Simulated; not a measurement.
# Calculated records

```
Y2CF2 MXene bilayer (AB) in a perpendicular field
1.0
     3.55220    0.00000    0.00000
    -1.77610    3.07629    0.00000
     0.00000    0.00000   31.17374
F Y C
4 4 2
Direct
  0.33333 0.66667 0.28870
  0.66667 0.33333 0.45187
  0.66667 0.33333 0.54813
  0.00000 0.00000 0.71130
  0.66667 0.33333 0.32645
  0.33333 0.66667 0.41438
  0.00000 0.00000 0.58562
  0.66667 0.33333 0.67355
  0.00000 0.00000 0.37042
  0.33333 0.66667 0.62958
# method: plane-wave DFT, PBE-D3(BJ), built-in PAW (and 2 further levels or steps)
# program: unnamed code
# settings of one run: cutoff 420 eV, 18×18×1 k-mesh, smearing width 0.05 eV, 2 layers, stack Y2CF2 MXene bilayer (AB), PAW set soft 2
# cost: 11 runs, 10 min in all on 4 threads of Intel Xeon Platinum 8375C at 2.90GHz (Ice Lake), shared host (the runs of this entry)
# notes: The program’s warnings: xc potential rough in thin density. Semilocal functionals give gaps that are too small, and excitons are not included. The field series itself is without spin-orbit coupling. The MXene’s terminations sit over the metal atoms of its far layer; the site over carbon or nitrogen, which some compounds prefer, was not run.
# gap without field: 1.11 eV
# ionisation energy, upper face: 4.29 eV
# electron affinity, upper face: 3.19 eV
# equivalent conductor thickness, atoms held: 10.4 Å
```

[Logs are printed without paths, hosts, clocks, repeated set-up lines and the standing remarks that a program may print on its own settings, such as how far it seeks lower states.]

[Hosts, paths, dates, database ids (printed as entryN), source tags and the programs' standing remarks are cut or masked in the printed files.]

[Maps of the electrostatic potential energy from the program leave out the sawtooth potential of an applied field or a dipole correction, so their vacuum need not be flat; planar profiles and work functions include it.]
